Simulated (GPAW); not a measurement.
# O K ELNES/XANES of Na2MoO4 (Fd-3m) from DFT

Aim: the near-edge shape at the O K edge of Na2MoO4 (Fd-3m), and what the core hole does to it.

Main program and level: GPAW 26.7.0; X-ray absorption from dipole matrix elements to empty bands, plane-wave PAW LDA.

## Step 1: The starting structure

The structure is cubic, space group Fd-3m (No. 227). The conventional cell has a = 9.109 Å, b = 9.109 Å, c = 9.109 Å, α = 90.00°, β = 90.00°, γ = 90.00°. Nearest to Mo lie 4 O at 1.77 Å. Na has 6 O at 2.40 Å nearest. Nearest to O lie 1 Mo at 1.77 Å and 3 Na at 2.40 Å. Farther neighbours and most contacts between anions are not listed.

## Step 2: Ground state of the crystal

The ground state comes first: it tells whether the system has a gap, which decides how the excited electron is treated.

scf.py reads:

```python
import numpy as np
from ase import Atoms
from ase.parallel import parprint, paropen
from gpaw import GPAW, PW, FermiDirac, Mixer, MixerDif, setup_paths
from gpaw.test import gen
setup_paths.insert(0, '.')
gen('O', name='nch1s', xcname='LDA', corehole=(1, 0, 0), write_xml=True)
from gpaw.mpi import world
world.barrier()

atoms = Atoms('Mo2Na4O8',
    cell=[[0, 4.55443967, 4.55443967],
     [4.55443967, 0, 4.55443967],
     [4.55443967, 4.55443967, 0]],
    scaled_positions=[[0.75, 0.75, 0.75],
     [0.5, 0.5, 0.5],
     [0.125, 0.625, 0.125],
     [0.125, 0.125, 0.625],
     [0.625, 0.125, 0.125],
     [0.125, 0.125, 0.125],
     [0.86229, 0.86229, 0.41313],
     [0.38771, 0.83687, 0.38771],
     [0.86229, 0.86229, 0.86229],
     [0.83687, 0.38771, 0.38771],
     [0.86229, 0.41313, 0.86229],
     [0.38771, 0.38771, 0.83687],
     [0.41313, 0.86229, 0.86229],
     [0.38771, 0.38771, 0.38771]],
    pbc=True)
atoms.calc = calc = GPAW(legacy_gpaw=True, mode=PW(500), xc='LDA', setups={6: 'nch1s'},
    kpts={'size': (5, 5, 5), 'gamma': True}, occupations=FermiDirac(0.05),
    charge=0, mixer=Mixer(0.1, 5, 50), maxiter=150,
    convergence={'density': 0.0001}, txt='scf.txt')
energy = atoms.get_potential_energy() + calc.get_reference_energy()
ef = calc.get_fermi_level()
out = dict(energy=energy, fermi=ef, forces=atoms.get_forces().tolist())
parprint(f'all-electron energy {energy:.4f} eV, Fermi level {ef:.4f} eV')
ev = np.array([[calc.get_eigenvalues(k, s) for k in range(len(calc.get_ibz_k_points()))] for s in range(calc.get_number_of_spins())])
out['homo'], out['lumo'], out['counts'] = ev[ev < ef].max(), ev[ev > ef].min(), sorted(set((ev < ef).sum((0, 2)).tolist()))
out['filled'] = (ev[:, 0] < ef).sum(1).tolist()
import json
with paropen('out.json', 'w') as f:
    json.dump(out, f)
```

Command:

```bash
$ OMP_NUM_THREADS=1 mpirun -n 4 gpaw python scf.py
```

Numbers of over 12 decimals in the logs are rounded to 6 here.

Output:

```text
Input parameters:
  convergence: {density: 0.0001}
  kpts: {gamma: True,
         size: (5, 5, 5)}
  maxiter: 150
  mixer: {backend: pulay,
          beta: 0.1,
          method: separate,
          nmaxold: 5,
          weight: 50}
  mode: {ecut: 500.0,
         name: pw}
  occupations: {fixmagmom: False,
                name: fermi-dirac,
                width: 0.05}
  setups: {6: nch1s}

Initialize ...

[... PAW data sets ...]

Reference energy: -253857.724799  # eV

Spin-paired calculation

[... convergence settings ...]
Symmetries present (total): 6
  [... symmetry matrices ...]

125 k-points: 5 x 5 x 5 Monkhorst-Pack grid
19 k-points in the irreducible part of the Brillouin zone
       k-points in crystal coordinates                weights
   0:     0.00000000    0.00000000    0.00000000          1/125
   1:     0.00000000    0.00000000    0.20000000          2/125
   2:     0.00000000    0.00000000    0.40000000          2/125
   3:     0.20000000    0.20000000   -0.40000000          6/125
   4:     0.20000000    0.20000000   -0.20000000          6/125
   5:     0.20000000    0.20000000    0.00000000          6/125
   6:     0.20000000    0.20000000    0.20000000          6/125
   7:     0.20000000    0.20000000    0.40000000          6/125
   8:     0.40000000   -0.20000000    0.00000000         12/125
   9:     0.40000000   -0.20000000    0.20000000         12/125
          ...
  18:     0.40000000    0.40000000    0.40000000          6/125

Wave functions: Plane wave expansion
  Cutoff energy: 500.000 eV
  Number of coefficients (min, max): 4788, 4813
  Pulay-stress correction: 0.000000 eV/Ang^3 (de/decut=0.000000)
  Using FFTW library
  Wavefunction extrapolation:
    Improved wavefunction reuse through dual PAW basis

Occupation numbers: Fermi-Dirac:
  width: 0.0500  # eV

Eigensolver
   Davidson(niter=2)

Densities:
  Coarse grid: 35*35*35 grid
  Fine grid: 70*70*70 grid
  Total Charge: 0.000000

Density mixing:
  Method: separate
  Backend: pulay
  Linear mixing parameter: 0.1
  old densities: 5
  Width of damping distribution: 1.1
  Damping of long wavelength oscillations: 50

[... Hamiltonian set-up ...]
Number of atoms: 14
Number of atomic orbitals: 86
Number of bands in calculation: 67
Number of valence electrons: 104
Bands to converge: occupied

... initialized

Initializing position-dependent things.

Density initialized from atomic densities
Creating initial wave functions:
  67 bands from LCAO basis set

                            O
                      O
                       O Mo

                O          O
                   O
                  Mo O

         Na    O

             Na
              Na
       Na

Atomic positions and initial magnetic moments

Positions:
   0 Mo     6.831660    6.831660    6.831660    ( 0.0000,  0.0000,  0.0000)
   1 Mo     4.554440    4.554440    4.554440    ( 0.0000,  0.0000,  0.0000)
   2 Na     3.415830    1.138610    3.415830    ( 0.0000,  0.0000,  0.0000)
   3 Na     3.415830    3.415830    1.138610    ( 0.0000,  0.0000,  0.0000)
   4 Na     1.138610    3.415830    3.415830    ( 0.0000,  0.0000,  0.0000)
   5 Na     1.138610    1.138610    1.138610    ( 0.0000,  0.0000,  0.0000)
   6 O      5.808823    5.808823    7.854496    ( 0.0000,  0.0000,  0.0000)
[...]
11 O      5.577276    5.577276    3.531604    ( 0.0000,  0.0000,  0.0000)
  12 O      7.854496    5.808823    5.808823    ( 0.0000,  0.0000,  0.0000)
  13 O      3.531604    3.531604    3.531604    ( 0.0000,  0.0000,  0.0000)

Unit cell:
           periodic     x           y           z      points  spacing
  1. axis:    yes    0.000000    4.554440    4.554440    35     0.1503
  2. axis:    yes    4.554440    0.000000    4.554440    35     0.1503
  3. axis:    yes    4.554440    4.554440    0.000000    35     0.1503

  Lengths:   6.440950   6.440950   6.440950
  Angles:   60.000000  60.000000  60.000000

Effective grid spacing dv^(1/3) = 0.1639

iter:   1  -126.228389
iter:   2  -112.683670   -0.59  -0.92
iter:   3  -105.520911   -0.26  -1.07
iter:   4  -105.543093   -1.83  -1.44
iter:   5  -105.367537   -1.71  -1.39
iter:   6  -104.697946   -1.44  -1.63
iter:   7  -104.618449   -2.78  -2.11
iter:   8  -104.608955   -3.41  -2.37
iter:   9  -104.616602c  -3.52  -2.81
iter:  10  -104.608368c  -3.74  -2.58
iter:  11  -104.607771c  -4.43  -3.07
iter:  12  -104.607452c  -4.73  -3.34
iter:  13  -104.607453c  -6.30  -4.03c
iter:  14  -104.607456c  -6.73  -4.07c
iter:  15  -104.607451c  -6.90  -4.15c
iter:  16  -104.607453c  -6.39  -4.26c
iter:  17  -104.607451c  -7.28  -4.28c
iter:  18  -104.607450c  -7.53c -4.73c

Converged after 18 iterations.

Dipole moment: (-1.791004, -1.791004, -1.791039) |e|*Ang

Energy contributions relative to reference atoms: (reference = -253857.724799)

Kinetic:        +29.238404
Potential:      -49.768517
External:        +0.000000
XC:             -82.610584
Entropy (-ST):   -0.000000
Local:           -1.466754
SIC:             +0.000000
--------------------------
Free energy:   -104.607450
Extrapolated:  -104.607450

Showing only first 2 kpts
 Kpt  Band  Eigenvalues  Occupancy
  0    50      0.90578    2.00000
  0    51      0.90583    2.00000
  0    52      5.30845    0.00000
  0    53      5.30845    0.00000

  1    50      0.86774    2.00000
  1    51      0.86837    2.00000
  1    52      5.33351    0.00000
  1    53      5.33351    0.00000

Fermi level: 2.25115

Gap: 4.382 eV
Transition (v -> c):
  (s=0, k=0, n=51, [0.00, 0.00, 0.00]) -> (s=0, k=5, n=52, [0.20, 0.20, 0.00])
Direct/indirect transitions are different
Direct gap: 4.403 eV
Transition at: (s=0, k=0, n=51, [0.00, 0.00, 0.00])

Forces in eV/Ang:
  0 Mo    0.00001    0.00001   -0.00001
  1 Mo   -0.00001   -0.00001    0.00001
  2 Na    0.00000   -0.00000    0.00000
  3 Na    0.00000    0.00000   -0.00000
  4 Na   -0.00000    0.00000    0.00000
  5 Na   -0.00000   -0.00000   -0.00000
  6 O     0.42967    0.42967   -0.42967
[...]
11 O    -0.42969   -0.42969    0.42969
 12 O    -0.42971    0.42965    0.42971
 13 O     0.42971    0.42971    0.42966
Scalar-relativistic atomic LDA calculation for O (Oxygen, Z=8)
Core hole in 1s state (1s occupation: 2.0)
300 radial gridpoints.
|------------------------------------------------|
|------------------------------------------------|
[... the atom generator's iteration count ...]

Energy contributions:
-------------------------
Kinetic:      +74.266897
XC:            -7.772280
Potential:   -141.018865
-------------------------
Total:        -74.524248

state      eigenvalue         ekin         rmax
-----------------------------------------------
1s^2.0 :   -18.772897    28.821965        0.130
2s^2.0 :    -0.872866     3.204810        0.874
2p^4.0 :    -0.337925     2.553337        0.813
-----------------------------------------------
(units: Bohr and Hartree)

Generating PAW setup
Kinetic energy of the core from tauc = 57.689706
Cutoffs:
rc(s)=1.300
rc(p)=1.130
rc(d)=1.170
rc(vbar)=1.300
rc(comp)=1.260
rc(nct)=1.300

Kinetic energy of the core states: 57.643930
Charge: 0.0
Core electrons: 2.0
Valence electrons: 6.0
Pseudo-core charge: 0.000776
Shape function alpha=6.299
Pseudo-electron charge 5.666261
state    eigenvalue         norm
--------------------------------
2s(2) :    -0.872866     1.079797
*s    :     0.127134
2p(4) :    -0.337925     0.876472
*p    :     0.662075
*d    :     0.000000
--------------------------------

Diagonalizing with gridspacing h=0.050

state   all-electron     PAW
-------------------------------
2s:      -0.872866    -0.873954
2p:      -0.337925    -0.341740
*d:                    0.050276
*f:                    0.077289
-------------------------------
all-electron energy -253962.3322 eV, Fermi level 2.2511 eV
```

Wall time 58 s (4 MPI ranks of Arm Neoverse V2, shared host); peak memory 0.31 GiB; 3.8 min of CPU time.

The mesh shows a gap of 4.38 eV, so the hole is first treated in a charged cell, without the excited electron.

## Step 3: Spectrum without a core hole, O atom 7

Without a hole the spectrum is the empty density of states of the right symmetry on the absorber, weighted by matrix elements. It needs only the small cell and serves as the baseline. The data set with a hole of occupation 0 only carries the core orbital.

The absorber has 1 Mo at 1.77 Å (terminal, site symmetry 3m).

xas.py reads:

```python
import numpy as np
from ase import Atoms
from ase.parallel import parprint, paropen
from gpaw import GPAW, PW, FermiDirac, Mixer, MixerDif, setup_paths
from gpaw.test import gen
setup_paths.insert(0, '.')
gen('O', name='nch1s', xcname='LDA', corehole=(1, 0, 0), write_xml=True)
from gpaw.mpi import world
world.barrier()

atoms = Atoms('Mo2Na4O8',
    cell=[[0, 4.55443967, 4.55443967],
     [4.55443967, 0, 4.55443967],
     [4.55443967, 4.55443967, 0]],
    scaled_positions=[[0.75, 0.75, 0.75],
     [0.5, 0.5, 0.5],
     [0.125, 0.625, 0.125],
     [0.125, 0.125, 0.625],
     [0.625, 0.125, 0.125],
     [0.125, 0.125, 0.125],
     [0.86229, 0.86229, 0.41313],
     [0.38771, 0.83687, 0.38771],
     [0.86229, 0.86229, 0.86229],
     [0.83687, 0.38771, 0.38771],
     [0.86229, 0.41313, 0.86229],
     [0.38771, 0.38771, 0.83687],
     [0.41313, 0.86229, 0.86229],
     [0.38771, 0.38771, 0.38771]],
    pbc=True)
atoms.calc = calc = GPAW(legacy_gpaw=True, mode=PW(500), xc='LDA', setups={6: 'nch1s'},
    kpts={'size': (5, 5, 5), 'gamma': True}, occupations=FermiDirac(0.02),
    charge=0, mixer=Mixer(0.1, 5, 50), maxiter=150,
    convergence={'density': 0.0001}, txt='scf.txt')
energy = atoms.get_potential_energy() + calc.get_reference_energy()
ef = calc.get_fermi_level()
out = dict(energy=energy, fermi=ef, forces=atoms.get_forces().tolist())
parprint(f'all-electron energy {energy:.4f} eV, Fermi level {ef:.4f} eV')
ev = np.array([[calc.get_eigenvalues(k, s) for k in range(len(calc.get_ibz_k_points()))] for s in range(calc.get_number_of_spins())])
out['homo'], out['lumo'], out['counts'] = ev[ev < ef].max(), ev[ev > ef].min(), sorted(set((ev < ef).sum((0, 2)).tolist()))
out['filled'] = (ev[:, 0] < ef).sum(1).tolist()

from ase.units import Ha
from gpaw.xas import dipole_matrix_elements
nb = int(calc.get_number_of_electrons() / 2) + 125
top, nb = nb, nb + 8 + nb // 12
nscf = calc.fixed_density(kpts={'size': (4, 4, 4), 'gamma': True}, nbands=nb,
    convergence={'bands': top, 'eigenstates': 1e-5}, maxiter=60, txt='nscf.txt')
cell = atoms.cell.array
ops = [cell.T @ U.T @ np.linalg.inv(cell.T) for U in nscf.wfs.kd.symmetry.op_scc]
filled = [52]  # bands filled in the ground state, by spin
E = np.arange(-25, 34, 0.1)
fwhm = np.interp(E, [4, 25], [0.9, 3.5])
Y, X, zero, highest = 0, 0, 1e9, 1e9
for spin in range(nscf.get_number_of_spins()):
    wfs = nscf.wfs
    A = dipole_matrix_elements(wfs.setups[6])
    eps = np.zeros((wfs.kd.nibzkpts, nb))
    d = np.zeros((3, A.shape[1], wfs.kd.nibzkpts, nb), complex)
    for kpt in wfs.kpt_u:
        if kpt.s == spin and 6 in kpt.P_ani:
            eps[kpt.k] = kpt.eps_n * Ha
            d[:, :, kpt.k] = (kpt.weight * wfs.nspins / 2) ** 0.5 * np.inner(A, kpt.P_ani[6])
    world.sum(eps)
    world.sum(d)
    T = np.einsum('amkn,bmkn->abkn', d, d.conj()).real
    T = sum(np.einsum('ai,ijkn,bj->abkn', R, T, R) for R in ops) / len(ops)
    empty = np.ones_like(eps, bool) & (np.arange(nb) >= filled[spin])
    zero, highest = min(zero, eps[empty].min()), min(highest, eps[:, top - 1].min())
    lines = [(eps, T, empty)] if spin == 0 else lines + [(eps, T, empty)]
for eps, T, empty in lines:
    f = np.einsum('aakn->akn', T).reshape(3, -1)
    x = eps.ravel() - zero
    w = np.interp(x, E, fwhm) / 2.35482
    g = np.exp(-0.5 * ((E[:, None] - x) / w) ** 2) / (w * (2 * np.pi) ** 0.5)
    Y = Y + (f * empty.ravel()) @ g.T
    X = X + (f * ~empty.ravel()) @ g.T
out.update(E=E.round(2).tolist(), xas=Y.tolist(), xes=X.tolist(), zero=zero, valid=highest - zero, nk=len(eps), nb=nb)
for i in range(0, len(E), 10):
    parprint(f'{E[i]:7.2f}', *(f'{v:10.3e}' for v in Y[:, i]))
import json
with paropen('out.json', 'w') as f:
    json.dump(out, f)
```

Command:

```bash
$ OMP_NUM_THREADS=1 mpirun -n 4 gpaw python xas.py
```

Output:

```text
Input parameters:
  convergence: {density: 0.0001}
  kpts: {gamma: True,
         size: (5, 5, 5)}
  maxiter: 150
  mixer: {backend: pulay,
          beta: 0.1,
          method: separate,
          nmaxold: 5,
          weight: 50}
  mode: {ecut: 500.0,
         name: pw}
  occupations: {fixmagmom: False,
                name: fermi-dirac,
                width: 0.02}
  setups: {6: nch1s}

Initialize ...

[...]
*p    :     0.662075
*d    :     0.000000
--------------------------------

Diagonalizing with gridspacing h=0.050

state   all-electron     PAW
-------------------------------
2s:      -0.872866    -0.873954
2p:      -0.337925    -0.341740
*d:                    0.050276
*f:                    0.077289
-------------------------------
all-electron energy -253962.3322 eV, Fermi level 2.1511 eV
[...]
32.00  4.956e-05  4.956e-05  4.956e-05
  33.00  4.812e-05  4.812e-05  4.812e-05
[key lines of the parts left out:]
Converged after 18 iterations.
Dipole moment: (-1.791004, -1.791004, -1.791039) |e|*Ang
Free energy:   -104.607450
Fermi level: 2.15115
```

It took 2.5 min on 4 MPI ranks; peak memory 0.47 GiB; 10 min of CPU time.

The O K spectrum, O atom 7, no core hole (energy from the lowest empty level; intensity scaled to a mean of 1 over the first 20 eV):

| E (eV) | intensity |
| --- | --- |
| -2.0 | 0.00 |
| -1.5 | 0.00 |
| -1.0 | 0.02 |
| -0.5 | 0.50 |
| 0.0 | 2.31 |
| 0.5 | 2.42 |
| 1.0 | 1.33 |
| 1.5 | 2.21 |
| 2.0 | 2.26 |
| 2.5 | 1.76 |
| 3.0 | 0.94 |
| 3.5 | 0.34 |
| 4.0 | 0.60 |
| 4.5 | 0.86 |
| 5.0 | 0.78 |
| 5.5 | 0.77 |
| 6.0 | 0.80 |
| 6.5 | 1.00 |
| 7.0 | 1.35 |
| 7.5 | 1.57 |
| 8.0 | 1.61 |
| 8.5 | 1.44 |
| 9.0 | 1.22 |
| 9.5 | 1.04 |
| 10.0 | 0.85 |
| 10.5 | 0.63 |
| 11.0 | 0.47 |
| 11.5 | 0.42 |
| 12.0 | 0.45 |
| 12.5 | 0.55 |
| 13.0 | 0.69 |
| 13.5 | 0.84 |
| 14.0 | 0.94 |
| 14.5 | 0.98 |
| 15.0 | 0.95 |
| 15.5 | 0.88 |
| 16.0 | 0.81 |
| 16.5 | 0.77 |
| 17.0 | 0.74 |
| 17.5 | 0.72 |
| 18.0 | 0.69 |
| 18.5 | 0.65 |
| 19.0 | 0.60 |
| 19.5 | 0.56 |
| 20.0 | 0.54 |
| 20.5 | 0.54 |
| 21.0 | 0.55 |
| 21.5 | 0.58 |
| 22.0 | 0.62 |
| 22.5 | 0.67 |
| 23.0 | 0.73 |
| 23.5 | 0.80 |
| 24.0 | 0.86 |
| 24.5 | 0.90 |
| 25.0 | 0.92 |
| 25.5 | 0.90 |
| 26.0 | 0.87 |
| 26.5 | 0.82 |
| 27.0 | 0.76 |
| 27.5 | 0.72 |
| 28.0 | 0.68 |
| 28.5 | 0.66 |
| 29.0 | 0.64 |
| 29.5 | 0.62 |
| 30.0 | 0.60 |
| 30.5 | 0.59 |
| 31.0 | 0.57 |
| 31.5 | 0.56 |
| 32.0 | 0.55 |

Main maxima below 24 eV (height): 0.3 eV (2.81), 1.7 eV (2.43), 4.6 eV (0.86), 7.8 eV (1.62) and 14.5 eV (0.98). A K edge sees empty p states; the first features are O p mixed into the empty d states of the Mo neighbours, and the broad ones above probably into the cations' higher empty bands.

The same matrix elements for filled bands give the O K emission of O atom 7 (ground-state approximation; energy from the lowest empty level, largest value 1):

| E (eV) | emission |
| --- | --- |
| -24.00 | 0.00 |
| -23.25 | 0.00 |
| -22.50 | 0.00 |
| -21.75 | 0.00 |
| -21.00 | 0.00 |
| -20.25 | 0.00 |
| -19.50 | 0.01 |
| -18.75 | 0.00 |
| -18.00 | 0.00 |
| -17.25 | 0.00 |
| -16.50 | 0.00 |
| -15.75 | 0.00 |
| -15.00 | 0.00 |
| -14.25 | 0.00 |
| -13.50 | 0.00 |
| -12.75 | 0.00 |
| -12.00 | 0.00 |
| -11.25 | 0.00 |
| -10.50 | 0.00 |
| -9.75 | 0.00 |
| -9.00 | 0.01 |
| -8.25 | 0.24 |
| -7.50 | 0.54 |
| -6.75 | 0.30 |
| -6.00 | 0.42 |
| -5.25 | 0.63 |
| -4.50 | 0.90 |
| -3.75 | 0.09 |
| -3.00 | 0.00 |
| -2.25 | 0.00 |
| -1.50 | 0.00 |
| -0.75 | 0.00 |
| 0.00 | 0.00 |
| 0.75 | 0.00 |
| 1.50 | 0.00 |
| 2.25 | 0.00 |
| 3.00 | 0.00 |

Emission maxima: -7.6 eV (0.54) and -4.8 eV (1.00).

## Step 4: Reference energy of the cell

The photon energy needs a difference of total energies, so the cell and mesh of the coming hole run are first run without a hole.

scf.py, as its differences from that of step 2:

```diff
@@ -30,3 +30,3 @@
 atoms.calc = calc = GPAW(legacy_gpaw=True, mode=PW(500), xc='LDA', setups={6: 'nch1s'},
-    kpts={'size': (5, 5, 5), 'gamma': True}, occupations=FermiDirac(0.05),
+    kpts={'size': (4, 4, 4), 'gamma': True}, occupations=FermiDirac(0.02),
     charge=0, mixer=Mixer(0.1, 5, 50), maxiter=150,
```

Command:

```bash
$ OMP_NUM_THREADS=1 mpirun -n 4 gpaw python scf.py
```

Output:

```text
Input parameters:
  convergence: {density: 0.0001}
  kpts: {gamma: True,
         size: (4, 4, 4)}
  maxiter: 150
  mixer: {backend: pulay,
          beta: 0.1,
          method: separate,
          nmaxold: 5,
          weight: 50}
  mode: {ecut: 500.0,
         name: pw}
  occupations: {fixmagmom: False,
                name: fermi-dirac,
                width: 0.02}
  setups: {6: nch1s}

Initialize ...

[...]
2s(2) :    -0.872866     1.079797
*s    :     0.127134
2p(4) :    -0.337925     0.876472
*p    :     0.662075
*d    :     0.000000
--------------------------------

Diagonalizing with gridspacing h=0.050

state   all-electron     PAW
-------------------------------
2s:      -0.872866    -0.873954
2p:      -0.337925    -0.341740
*d:                    0.050276
*f:                    0.077289
-------------------------------
all-electron energy -253962.3235 eV, Fermi level 2.1511 eV
[key lines of the parts left out:]
Converged after 16 iterations.
Dipole moment: (-1.790091, -1.790091, -1.790126) |e|*Ang
Free energy:   -104.598705
Fermi level: 2.15115
```

Elapsed: 41 s, on 4 MPI ranks; peak memory 0.32 GiB.

Reference energy: -253962.323 eV with the cores included.

(Part 1 of 3 ends here.)

[Banner, clock and machine lines of the logs are left out without a mark of their own.]

[Logs are printed without paths, hosts, clocks, repeated set-up lines and the standing remarks that a program may print on its own settings, such as how far it seeks lower states.]

[Hosts, paths, dates, database ids (printed as entryN), source tags and the programs' standing remarks are cut or masked in the printed files.]

[Lists of maxima count a maximum above −3 eV only where it reaches 4 % of the highest in the window and stands out from its surroundings by 2 % of it (1.5 % where it reaches 55 %); shoulders and weaker maxima are passed over, and of the rest the first, up to two pre-edge ones and the few strongest are named.]
